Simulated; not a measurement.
**Phonons of YNiPd in the AlB2 type**

The plan: relax YNiPd in the AlB2 type, check its phonons, and, if the lattice is stable, compute its Eliashberg function and ρ(T).

Method: DFT PBE, scalar-relativistic, plane waves, PAW; PAW set soft_1.

The structure was built from a prototype and need not be the compound's stable phase.

### Step 1. Set-up

The structure is hexagonal, space group P-6m2 (No. 187). Conventional cell: a = 4.011 Å, b = 4.011 Å, c = 4.212 Å, α = 90.00°, β = 90.00°, γ = 120.00°. Y has 6 Pd at 3.13 Å and 6 Ni at 3.13 Å nearest. Pd has 3 Ni at 2.32 Å and 6 Y at 3.13 Å nearest. Ni has 3 Pd at 2.32 Å and 6 Y at 3.13 Å nearest. Farther neighbours are not listed.

### Step 2. Relaxing cell and atoms

Lattice constant and positions set the bands and the force constants, so the cell is relaxed first.

The input, input.yaml:

```yaml
crystal:
  lattice:
    - [4.01146, 0.0, 0.0]
    - [-2.00573, 3.47403, 0.0]
    - [0.0, 0.0, 4.21204]
  atoms:
    - { symbol: "Y", position: [0.0, 0.0, 0.0] }
    - { symbol: Pd, position: [0.33333333, 0.66666667, 0.5] }
    - { symbol: Ni, position: [0.66666667, 0.33333333, 0.5] }
kpoints:
  mp_grid: { grid: [9, 9, 8] }
hamiltonian:
  xc: pbe
  pseudopotentials: { kind: paw, paw: { folder: soft_1 } }
scf:
  occupations: { method: gaussian, width: 0.1 }
output:
  forces: true
  stress: true
  eigenvalues: true
relax:
  adjacent_minimum: "off"
  f_tol: 0.005
  max_steps: 80
  cell: { stress_tol: 0.05 }
```

On the command line:

```console
$ dft run input.yaml --threads 4 --pin off --max-ram 12288MiB --backend cpu --events-out ev --progress --plain --runs-dir out
```

Numbers of over 12 decimals in the logs are rounded to 6 here.

The program printed:

```text
Engine: dft, x86_64-unknown-linux-gnu
Pseudopotentials: kind: paw
Pseudopotential: Y, paw, valence charge 11, recommended cutoff 420 eV (normal), soft_1/Y.paw
Pseudopotential: Pd, paw, valence charge 18, recommended cutoff 420 eV (normal), soft_1/Pd.paw
Pseudopotential: Ni, paw, valence charge 18, recommended cutoff 420 eV (normal), soft_1/Ni.paw
Functional definition: PBE
  parameter kappa = 0.804
  parameter beta = 0.066725
  exchange = pbe_x(kappa = kappa, mu = beta*pi^2/3)
  correlation = pbe_c(beta = beta)
Crystal: 3 atoms, lattice volume = 58.699 Å³
Basis set: ecut = 420 eV, 1143 PW (Γ), exchange–correlation on 54×54×60 points (8 copies of the dense FFT grid, shifted against one another)
Bands: 29, of which v1, the nominal top of the filled ones, is band 24 counted from 1 (23 counted from 0)
Symmetry: 12 space group operations
Space group: P-6m2 (ITA 187), of the structure as read, at distance tolerance 3.9e-5 Å
k-points: 60 of 648 (time reversal used)
Non-local potential: Y, projectors of the file, l = 0: 3, l = 1: 2, l = 2: 2, l = 3: 1
Non-local potential: Pd, projectors of the file, l = 0: 2, l = 1: 2, l = 2: 2, l = 3: 1
Non-local potential: Ni, projectors of the file, l = 0: 3, l = 1: 2, l = 2: 3, l = 3: 1
PAW form: soft (Blöchl's): semilocal exchange-correlation on the pseudo side does not see the compensation charge
PAW one-centre angular grid: Y, 590 points (default); XC on 64 Gauss nodes
PAW one-centre angular grid: Pd, 590 points (default); XC on 64 Gauss nodes
PAW one-centre angular grid: Ni, 590 points (default); XC on 64 Gauss nodes
Initial density: superposition of atomic densities (chi_scale 0.1, normalization cell, long waves kept (reshape's long-wave potential 0.00 eV rms))
Initial wavefunctions: pseudopotential atomic-orbital guess
Functional: x = pbe(κ = 0.804, μ = 0.219515), c = pbe(β = 0.066725)
SCF iter   1: F=—  HF=-16679.045689 eV  |F-HF|=—  |Δ(HF+E_count)|=         —  Δρ=4.37e-1  dr2=1.86e2  ethr=3.10e-3  ⟨swp⟩=5.6  Hψ=6245  notcnv=0
preconditioner: auto → Kerker (q_TF=auto, 2.629 Å⁻¹)  [metal: Δε(μ)=0.020 eV  Ē_g=9.661 eV  σ=0.100 eV  W_gap=0.11  n_scr=20 (ndim 8)  ℏωp=26.1 eV  f_vac=0.000  D(μ)=4.13/eV (n_scr^D=52)]
SCF iter   2: F=—  HF=-16666.226951 eV  |F-HF|=—  |Δ(HF+E_count)|=    1.28e1  Δρ=1.72e-1  dr2=3.07e1  ethr=3.10e-3  ⟨swp⟩=3.7  Hψ=4325  notcnv=0  defer=30
SCF iter   3: F=—  HF=-16663.379222 eV  |F-HF|=—  |Δ(HF+E_count)|=    2.85e0  Δρ=6.82e-2  dr2=5.13e0  ethr=3.10e-3  ⟨swp⟩=2.8  Hψ=3877  notcnv=0  defer=51
SCF iter   4: F=—  HF=-16662.844947 eV  |F-HF|=—  |Δ(HF+E_count)|=   5.34e-1  Δρ=2.23e-2  dr2=7.46e-1  ethr=3.10e-3  ⟨swp⟩=2.3  Hψ=2538  notcnv=0  defer=56
SCF iter   5: F=—  HF=-16662.724140 eV  |F-HF|=—  |Δ(HF+E_count)|=   1.21e-1  Δρ=8.19e-3  dr2=8.13e-2  ethr=1.59e-3  ⟨swp⟩=2.4  Hψ=2388  notcnv=0  defer=44
SCF iter   6: F=—  HF=-16662.710927 eV  |F-HF|=—  |Δ(HF+E_count)|=   1.32e-2  Δρ=6.97e-3  dr2=2.71e-2  ethr=1.73e-4  ⟨swp⟩=2.0  Hψ=2779  notcnv=0  defer=45
SCF iter   7: F=—  HF=-16662.709279 eV  |F-HF|=—  |Δ(HF+E_count)|=   1.65e-3  Δρ=1.03e-3  dr2=4.21e-4  ethr=5.76e-5  ⟨swp⟩=1.1  Hψ=1802  notcnv=0  defer=45
SCF iter   8: F=—  HF=-16662.709144 eV  |F-HF|=—  |Δ(HF+E_count)|=   1.36e-4  Δρ=5.83e-4  dr2=2.11e-4  ethr=8.96e-7  ⟨swp⟩=2.0  Hψ=3089  notcnv=0  defer=45
SCF iter   9: F=—  HF=-16662.709109 eV  |F-HF|=—  |Δ(HF+E_count)|=   3.48e-5  Δρ=2.03e-4  dr2=3.34e-5  ethr=4.49e-7  ⟨swp⟩=2.5  Hψ=2727  notcnv=0  defer=45
SCF iter  10: F=—  HF=-16662.709121 eV  |F-HF|=—  |Δ(HF+E_count)|=   1.21e-5  Δρ=5.89e-5  dr2=4.79e-6  ethr=7.11e-8  ⟨swp⟩=1.6  Hψ=2168  notcnv=0  defer=45
SCF iter  11: F=—  HF=-16662.709120 eV  |F-HF|=—  |Δ(HF+E_count)|=   6.88e-7  Δρ=1.96e-5  dr2=3.29e-7  ethr=1.02e-8  ⟨swp⟩=2.4  Hψ=2310  notcnv=0  defer=45
SCF iter  12: F=-16662.709120 eV  HF=-16662.709120 eV  |F-HF|=1.29e-8  |Δ(HF+E_count)|=   1.40e-8  Δρ=4.98e-6  dr2=2.23e-8  ethr=2.13e-10  ⟨swp⟩=8.1  Hψ=6853  notcnv=0
SCF 1 converged in 12 iterations: F = -16662.709120 eV  dr2 = 2.23e-8
  greatest PAW one-centre occupation: 1.001 electrons in one spin orbital (limit 2), on the Ni atom at site 2 (counted from 0), in its partial waves of l = 1
relax step   1: F+E_penalty+E_count = -16662.70912041 eV  Δ(F+E_penalty+E_count) = +0.000e0 eV  max|allowed force component| = 1.390e-16 eV/Å  Δτ_max = 0.0000 Å  P = +2.223 GPa  Ω = 58.699 Å³  (12 SCF iters, dr2 threshold 1.00e-7 eV, accepted)
Crystal: 3 atoms, lattice volume = 57.926 Å³
Basis set: ecut = 420 eV, 1117 PW (Γ), exchange–correlation on 54×54×60 points (8 copies of the dense FFT grid, shifted against one another)
Initial density: handed on by an earlier stage of this run
Initial wavefunctions: those handed on with the density
iter 1 solved again at ethr=9.35e-5 eV; its pass at ethr=3.10e-3 eV (dr2=4.40e-2 eV) is discarded
SCF iter   1: F=—  HF=-16662.882091 eV  |F-HF|=—  |Δ(HF+E_count)|=         —  Δρ=9.37e-3  dr2=4.37e-2  ethr=9.35e-5  ⟨swp⟩=2.0  Hψ=10410  notcnv=0
preconditioner: auto → Kerker (q_TF=auto, 2.635 Å⁻¹)  [metal: Δε(μ)=0.013 eV  Ē_g=9.219 eV  σ=0.100 eV  W_gap=0.07  n_scr=20 (ndim 8)  ℏωp=26.3 eV  f_vac=0.000  D(μ)=3.19/eV (n_scr^D=28)]
SCF iter   2: F=—  HF=-16662.877492 eV  |F-HF|=—  |Δ(HF+E_count)|=   4.60e-3  Δρ=3.30e-3  dr2=7.52e-3  ethr=9.30e-5  ⟨swp⟩=1.1  Hψ=1748  notcnv=0
SCF iter   3: F=—  HF=-16662.876169 eV  |F-HF|=—  |Δ(HF+E_count)|=   1.32e-3  Δρ=1.04e-3  dr2=9.23e-4  ethr=1.60e-5  ⟨swp⟩=1.8  Hψ=2587  notcnv=0
SCF iter   4: F=—  HF=-16662.876006 eV  |F-HF|=—  |Δ(HF+E_count)|=   1.63e-4  Δρ=5.58e-4  dr2=1.61e-4  ethr=1.96e-6  ⟨swp⟩=2.4  Hψ=2741  notcnv=0
SCF iter   5: F=—  HF=-16662.875920 eV  |F-HF|=—  |Δ(HF+E_count)|=   8.57e-5  Δρ=1.26e-4  dr2=9.66e-6  ethr=3.43e-7  ⟨swp⟩=1.8  Hψ=2319  notcnv=0
SCF iter   6: F=—  HF=-16662.875918 eV  |F-HF|=—  |Δ(HF+E_count)|=   2.55e-6  Δρ=3.89e-5  dr2=1.50e-6  ethr=2.06e-8  ⟨swp⟩=2.1  Hψ=2560  notcnv=0
SCF iter   7: F=-16662.875917 eV  HF=-16662.875918 eV  |F-HF|=9.61e-8  |Δ(HF+E_count)|=   3.44e-7  Δρ=2.15e-5  dr2=2.39e-7  ethr=6.38e-10  ⟨swp⟩=7.0  Hψ=9044  notcnv=0
SCF 2 converged in 7 iterations: F = -16662.875917 eV  dr2 = 2.39e-7
relax step   2: F+E_penalty+E_count = -16662.87591746 eV  Δ(F+E_penalty+E_count) = -1.668e-1 eV  max|allowed force component| = 1.102e-16 eV/Å  Δτ_max = 0.0000 Å  P = +1.757 GPa  Ω = 57.926 Å³  energy of the carried Pulay correction = +5.468e-5 eV  (7 SCF iters, dr2 threshold 3.00e-7 eV, accepted)
Crystal: 3 atoms, lattice volume = 57.861 Å³
Basis set: ecut = 420 eV, 1147 PW (Γ), exchange–correlation on 54×54×60 points (8 copies of the dense FFT grid, shifted against one another)
iter 1 solved again at ethr=3.46e-5 eV; its pass at ethr=3.10e-3 eV (dr2=1.62e-2 eV) is discarded
SCF iter   1: F=—  HF=-16662.987891 eV  |F-HF|=—  |Δ(HF+E_count)|=         —  Δρ=5.48e-3  dr2=1.60e-2  ethr=3.46e-5  ⟨swp⟩=1.9  Hψ=12245  notcnv=0
preconditioner: auto → Kerker (q_TF=auto, 2.635 Å⁻¹)  [metal: Δε(μ)=0.020 eV  Ē_g=9.166 eV  σ=0.100 eV  W_gap=0.11  n_scr=20 (ndim 8)  ℏωp=26.3 eV  f_vac=0.000  D(μ)=2.92/eV (n_scr^D=26)]
SCF iter   2: F=—  HF=-16662.985505 eV  |F-HF|=—  |Δ(HF+E_count)|=   2.39e-3  Δρ=3.11e-3  dr2=5.33e-3  ethr=3.40e-5  ⟨swp⟩=1.0  Hψ=1740  notcnv=0
SCF iter   3: F=—  HF=-16662.984786 eV  |F-HF|=—  |Δ(HF+E_count)|=   7.18e-4  Δρ=8.43e-4  dr2=3.21e-4  ethr=1.13e-5  ⟨swp⟩=2.0  Hψ=2786  notcnv=0
SCF iter   4: F=—  HF=-16662.984782 eV  |F-HF|=—  |Δ(HF+E_count)|=   4.29e-6  Δρ=6.57e-4  dr2=2.64e-4  ethr=6.83e-7  ⟨swp⟩=2.0  Hψ=3092  notcnv=0
SCF iter   5: F=—  HF=-16662.984735 eV  |F-HF|=—  |Δ(HF+E_count)|=   4.67e-5  Δρ=2.70e-4  dr2=4.96e-5  ethr=5.61e-7  ⟨swp⟩=1.0  Hψ=1740  notcnv=0
SCF iter   6: F=—  HF=-16662.984727 eV  |F-HF|=—  |Δ(HF+E_count)|=   8.74e-6  Δρ=3.54e-5  dr2=9.04e-7  ethr=1.06e-7  ⟨swp⟩=2.0  Hψ=2990  notcnv=0
SCF iter   7: F=-16662.984726 eV  HF=-16662.984726 eV  |F-HF|=1.01e-7  |Δ(HF+E_count)|=   1.79e-7  Δρ=1.63e-5  dr2=1.59e-7  ethr=6.38e-10  ⟨swp⟩=7.2  Hψ=8766  notcnv=0
SCF 3 converged in 7 iterations: F = -16662.984726 eV  dr2 = 1.59e-7
relax step   3: F+E_penalty+E_count = -16662.98472623 eV  Δ(F+E_penalty+E_count) = -1.088e-1 eV  max|allowed force component| = 4.048e-17 eV/Å  Δτ_max = 0.0000 Å  P = -0.156 GPa  Ω = 57.861 Å³  energy of the carried Pulay correction = -7.630e-5 eV  (7 SCF iters, dr2 threshold 3.00e-7 eV, accepted)
[...]
relax step   4: F+E_penalty+E_count = -16662.99162050 eV  Δ(F+E_penalty+E_count) = -6.894e-3 eV  max|allowed force component| = 4.626e-17 eV/Å  Δτ_max = 0.0000 Å  P = +1.254 GPa  Ω = 56.650 Å³  energy of the carried Pulay correction = +1.650e-4 eV  (7 SCF iters, dr2 threshold 3.00e-7 eV, accepted)
[...]
relax step   5: F+E_penalty+E_count = -16662.99398548 eV  Δ(F+E_penalty+E_count) = -2.365e-3 eV  max|allowed force component| = 8.809e-17 eV/Å  Δτ_max = 0.0000 Å  P = -0.168 GPa  Ω = 57.424 Å³  energy of the carried Pulay correction = -2.970e-5 eV  (7 SCF iters, dr2 threshold 3.00e-7 eV, accepted)
[...]
relax step   6: F+E_penalty+E_count = -16662.99406250 eV  Δ(F+E_penalty+E_count) = -7.702e-5 eV  max|allowed force component| = 3.585e-17 eV/Å  Δτ_max = 0.0000 Å  P = -0.000 GPa  Ω = 57.344 Å³  energy of the carried Pulay correction = -7.633e-6 eV  (6 SCF iters, dr2 threshold 1.07e-7 eV, accepted)
Basis set: ecut = 420 eV, 1147 PW (Γ), exchange–correlation on 60×60×50 points (8 copies of the dense FFT grid, shifted against one another)
Initial wavefunctions: pseudopotential atomic-orbital guess (no wavefunctions were taken with the density)
iter 1 solved again at ethr=8.07e-8 eV; its pass at ethr=3.10e-3 eV (dr2=3.79e-5 eV) is discarded
SCF iter   1: F=—  HF=-16662.992779 eV  |F-HF|=—  |Δ(HF+E_count)|=         —  Δρ=7.73e-4  dr2=1.19e-5  ethr=8.07e-8  ⟨swp⟩=3.0  Hψ=11326  notcnv=0
preconditioner: auto → Kerker (q_TF=auto, 2.639 Å⁻¹)  [metal: Δε(μ)=0.017 eV  Ē_g=9.162 eV  σ=0.100 eV  W_gap=0.09  n_scr=20 (ndim 8)  ℏωp=26.4 eV  f_vac=0.000  D(μ)=2.87/eV (n_scr^D=26)]
SCF iter   2: F=—  HF=-16662.993659 eV  |F-HF|=—  |Δ(HF+E_count)|=   8.80e-4  Δρ=4.12e-4  dr2=8.25e-6  ethr=2.54e-8  ⟨swp⟩=1.6  Hψ=2544  notcnv=0
SCF iter   3: F=—  HF=-16662.993942 eV  |F-HF|=—  |Δ(HF+E_count)|=   2.83e-4  Δρ=3.70e-5  dr2=2.12e-7  ethr=1.75e-8  ⟨swp⟩=1.1  Hψ=1747  notcnv=0
SCF iter   4: F=—  HF=-16662.993935 eV  |F-HF|=—  |Δ(HF+E_count)|=   6.24e-6  Δρ=1.08e-5  dr2=3.78e-8  ethr=4.51e-10  ⟨swp⟩=2.0  Hψ=3036  notcnv=0
SCF iter   5: F=—  HF=-16662.993935 eV  |F-HF|=—  |Δ(HF+E_count)|=   5.08e-8  Δρ=7.32e-6  dr2=2.46e-8  ethr=8.05e-11  ⟨swp⟩=2.0  Hψ=3136  notcnv=0
SCF iter   6: F=—  HF=-16662.993935 eV  |F-HF|=—  |Δ(HF+E_count)|=   2.22e-8  Δρ=1.35e-6  dr2=1.13e-9  ethr=5.24e-11  ⟨swp⟩=1.0  Hψ=1740  notcnv=0
SCF iter   7: F=—  HF=-16662.993935 eV  |F-HF|=—  |Δ(HF+E_count)|=  1.75e-10  Δρ=5.50e-7  dr2=1.97e-10  ethr=2.41e-12  ⟨swp⟩=1.9  Hψ=2607  notcnv=0
SCF iter   8: F=-16662.993935 eV  HF=-16662.993935 eV  |F-HF|=3.64e-12  |Δ(HF+E_count)|=  6.18e-11  Δρ=7.95e-8  dr2=4.74e-12  ethr=1.00e-12  ⟨swp⟩=4.1  Hψ=7924  notcnv=0
SCF 7 converged in 8 iterations: F = -16662.993935 eV  dr2 = 4.74e-12
relax step   7: F+E_penalty+E_count = -16662.99393549 eV  Δ(F+E_penalty+E_count) = +1.270e-4 eV  max|allowed force component| = 6.341e-17 eV/Å  Δτ_max = 0.0000 Å  P = +0.009 GPa  Ω = 57.344 Å³  stress off target by 1.62e-2 GPa  SCF on the basis re-selected at this cell (its energy is not comparable with the rows above)  (8 SCF iters)
basis re-selected at this cell: Δ(F+E_penalty+E_count) = +1.270e-4 eV, ΔP = +0.010 GPa vs the last step (what re-selecting the basis moved, of the pressure what is left beyond the Pulay correction that the steps carried, after the strain that the cell walked since its last selection, with what the two solves' SCF thresholds leave and, on support functions, any second-order correction that the steps lacked; it is no measure of the basis error at this ecutwfc). The dense FFT grid was sized anew with the basis: this SCF ran on 30×30×25 points, the steps before it on 27×27×30, so part of this shift can come from that change (see relax.cell in the input reference). [rest of the remark cut]
SCF converged after 8 iterations
Free energy (F): -16662.993935 eV
Harris-Foulkes:  -16662.993935 eV  (|F-HF|=3.64e-12)
Internal energy: -16662.979561 eV  (E = F + TS)
E sigma→0 (E₀):  -16662.986748 eV
Entropy (-TS):   -0.014375 eV (-4.792 meV/atom)
Fermi energy:    14.001391 eV
--- Per-component energies (eV) ---
  E_band       = -678.072466
  E_kinetic    = 1107.440290
  E_local      = -6863.294227  (includes V_loc(G=0)·N_el)
  E_nonlocal   = 279.901630
  E_hartree    = 3198.613783
  E_xc         = -430.700261
  E_vxc        = -527.057885  (∫ρ·V_xc dr)
  E_paw        = -8287.299812  (= ΣΔE_a)
  E_vpaw       = -1072.291047  (= ΣTr[D̂ρ^β])
  E_aug_tail   = 0.001132  (compensation charges beyond the density's cutoff)
  E_ewald      = -5667.642095
  E_smearing   = -0.014375  (= −TS)
  E_closure    = -0.000000  (closes the sum)
  Σ components = -16662.993935   (vs F -16662.993935, Δ=0.00e0)
--- Forces (eV/Å), atoms counted from 1 ---
  atom   1  Y     -0.00000000    -0.00000000     0.00000000
  atom   2  Pd    -0.00000000    -0.00000000     0.00000000
  atom   3  Ni     0.00000000     0.00000000     0.00000000
  max |Σ_I F_I| component: 8.73e-17 eV/Å
--- Stress (GPa, compression-positive) ---
        0.016236       0.000000       0.000000
        0.000000       0.016236       0.000000
        0.000000       0.000000      -0.004736
  P = ⅓ Tr σ = 0.0092 GPa (0.092 kbar)
--- Band table (eV; the first three rows and the last of 60) ---
  k-point 0: bands = [... 20 lower, 12.6270, 12.8005, 12.8005, 14.9693, 14.9693, 15.4590, 18.0302, 18.0302, ... 1 higher]
  k-point 1: bands = [... 20 lower, 12.7049, 12.8245, 12.8245, 15.2454, 15.2454, 15.4406, 17.8760, 17.8760, ... 1 higher]
  k-point 2: bands = [... 20 lower, 12.8692, 12.8692, 12.8966, 14.8031, 15.9431, 15.9431, 17.5832, 17.5832, ... 1 higher]
  k-point 59: bands = [... 20 lower, 12.6978, 13.1550, 13.2056, 13.8243, 14.4917, 14.6389, 15.1113, 18.3149, ... 1 higher]
--- Relaxed structure (6 steps of the walk, 6 accepted, 1 SCFs on fresh bases) ---
  F+E_penalty+E_count = -16662.99393549 eV   max|allowed force component| = 6.341e-17 eV/Å   (the final SCF, on the basis selected at the relaxed cell)
  cell:  # Å, volume = 57.3437 Å³
    - [4.225342, 0, 0.0]
    - [-2.112671, 3.659253, 0.0]
    - [0.0, 0.0, 3.708782]
  atoms:
    - { symbol: Y, position: [0, 0, 0.0] }
    - { symbol: Pd, position: [0.333333, 0.666667, 0.5] }
    - { symbol: Ni, position: [0.666667, 0.333333, 0.5] }
```

Run time: 7.9 s. Hardware: 4 threads of AMD EPYC 9B45 (Zen 5), shared host; peak memory 0.54 GiB; 29 s of CPU time.

This run has no spin polarisation, although Ni can carry a moment.

Step by step:

```tsv
step	energy less that of the first step (eV)	largest force component (eV/Å)	pressure (GPa)	volume (Å³)
1	0.0000	0.0000	2.22	58.70
2	-0.1668	0.0000	1.76	57.93
3	-0.2756	0.0000	-0.16	57.86
4	-0.2825	0.0000	1.25	56.65
5	-0.2849	0.0000	-0.17	57.42
6	-0.2849	0.0000	0.00	57.34
7*	-0.2848	0.0000	0.01	57.34
```

Relaxation steps marked * repeat the geometry before them on a plane-wave basis chosen anew for their cell, so energy and pressure can jump there.

The run keeps the 12 symmetry operations that it works with, so distortions that break them were not tested.

```tsv
conventional cell, symmetrised	before	after	change
a (Å)	4.011	4.225	+5.3 %
b (Å)	4.011	4.225	+5.3 %
c (Å)	4.212	3.709	-11.9 %
volume (Å³/atom)	19.57	19.11	-2.3 %
```

The relaxed structure:

```xyz
3
Lattice="4.2253 0.0000 0.0000 -2.1127 3.6593 0.0000 0.0000 0.0000 3.7088" Properties=species:S:1:pos:R:3 pbc="T T T"
Y     0.0000    0.0000    0.0000
Pd    0.0000    2.4395    1.8544
Ni    2.1127    1.2198    1.8544
```

Numbers from this step:

* pressure: 0.009246 GPa
* volume per atom: 19.11 Å³/atom
* metallic on mesh: yes
* gap on the k-mesh: 0 eV

The largest force is now zero by symmetry and the largest stress component 0.016 GPa.

### Step 3. Tight relaxation

No force is left; the cell is relaxed once more with another smearing and tight thresholds.

input.yaml, the sections that differ from step 2:

```yaml
crystal:
  lattice:
    - [4.2253416815, 0.0, 0.0]
    - [-2.1126708407, 3.6592532358, 0.0]
    - [0.0, 0.0, 3.7087817825]
  atoms:
    - { symbol: "Y", position: [0.0, 0.0, 0.0] }
    - { symbol: Pd, position: [0.3333333333, 0.6666666667, 0.5] }
    - { symbol: Ni, position: [0.6666666667, 0.3333333333, 0.5] }
scf:
  occupations: { method: methfessel_paxton, width: 0.2 }
relax:
  adjacent_minimum: "off"
  f_tol: 0.001
  max_steps: 60
  cell: { stress_tol: 0.01 }
# kpoints, hamiltonian, output: as in step 2
```

The program printed:

```text
[the first part of the log is left out]
  E_vxc        = -527.054207  (∫ρ·V_xc dr)
  E_paw        = -8287.274425  (= ΣΔE_a)
  E_vpaw       = -1072.246431  (= ΣTr[D̂ρ^β])
  E_aug_tail   = 0.001134  (compensation charges beyond the density's cutoff)
  E_ewald      = -5666.061911
  E_smearing   = -0.005973  (= −TS)
  E_closure    = -0.000000  (closes the sum)
  Σ components = -16662.986776   (vs F -16662.986776, Δ=0.00e0)
[...]
--- Stress (GPa, compression-positive) ---
       -0.000022       0.000000      -0.000000
        0.000000      -0.000022      -0.000000
       -0.000000      -0.000000      -0.000034
  P = ⅓ Tr σ = -0.0000 GPa (-0.000 kbar)
--- Band table (eV; the first three rows and the last of 60) ---
[...]
--- Relaxed structure (4 steps of the walk, 3 accepted, 1 SCFs on fresh bases) ---
[...]
cell:  # Å, volume = 57.3621 Å³
    - [4.224020, -2.8858534975438977e-11, 0]
    - [-2.112010, 3.658109, 0]
    - [0, 0, 3.712295]
  atoms:
    - { symbol: Y, position: [0, 0, 0] }
    - { symbol: Pd, position: [0.333333, 0.666667, 0.5] }
    - { symbol: Ni, position: [0.666667, 0.333333, 0.5] }
```

Elapsed: 5.1 s, on 4 threads; peak memory 0.54 GiB.

Little changed from the start: no atom moved by 0.005 Å and no cell edge by 0.1 %.

This step gave:

* pressure: -2.57e-5 GPa
* volume per atom: 19.12 Å³/atom

The largest force is now zero by symmetry and the largest stress component 3.4e-5 GPa, small enough for phonons.

(Part 1 of 3 ends here.)

[Logs are printed without paths, hosts, clocks, repeated set-up lines and the standing remarks that a program may print on its own settings, such as how far it seeks lower states.]

[Hosts, paths, dates, database ids (printed as entryN), source tags and the programs' standing remarks are cut or masked in the printed files.]
